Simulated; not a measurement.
Entries from a set of simulations; values are calculated unless marked as measured.

```
Ti2NOS MXene bilayer (like faces together) in a perpendicular field
1.0
     3.05414    0.00000    0.00000
    -1.52707    2.64496    0.00000
     0.00000    0.00000   30.27660
S Ti N O
2 4 2 2
Direct
  0.33333 0.66667 0.29726
  0.66667 0.33333 0.70274
  0.66667 0.33333 0.34938
  0.33333 0.66667 0.42981
  0.00000 0.00000 0.65064
  0.66667 0.33333 0.57005
  0.00000 0.00000 0.38895
  0.33333 0.66667 0.61103
  0.66667 0.33333 0.45984
  0.00000 0.00000 0.54039
# method: plane-wave DFT, PBE-D3(BJ), built-in PAW (and 2 further levels or steps)
# program: unnamed code
# settings of one run: cutoff 420 eV, 18×18×1 k-mesh, smearing width 0.02585 eV, 2 layers, stack Ti2NOS MXene bilayer (like faces together), PAW set soft 2
# cost: 11 runs, 14 min in all on 4 threads of Arm Neoverse V1, shared host (the runs of this entry)
# notes: The program’s warnings: xc potential rough in thin density. The first relaxation ran with spin and lost its moment, and the later runs have none; other magnetic states were not tried. The MXene’s terminations sit over the metal atoms of its far layer; the site over carbon or nitrogen, which some compounds prefer, was not run.
# gap without field: none
# work function, upper face: 5.62 eV
# equivalent conductor thickness, atoms held: 14.3 Å
# equivalent conductor thickness, atoms relaxed: 14.3 Å
```

[Logs are printed without paths, hosts, clocks, repeated set-up lines and the standing remarks that a program may print on its own settings, such as how far it seeks lower states.]

[Hosts, paths, dates, database ids (printed as entryN), source tags and the programs' standing remarks are cut or masked in the printed files.]

[Maps of the electrostatic potential energy from the program leave out the sawtooth potential of an applied field or a dipole correction, so their vacuum need not be flat; planar profiles and work functions include it.]
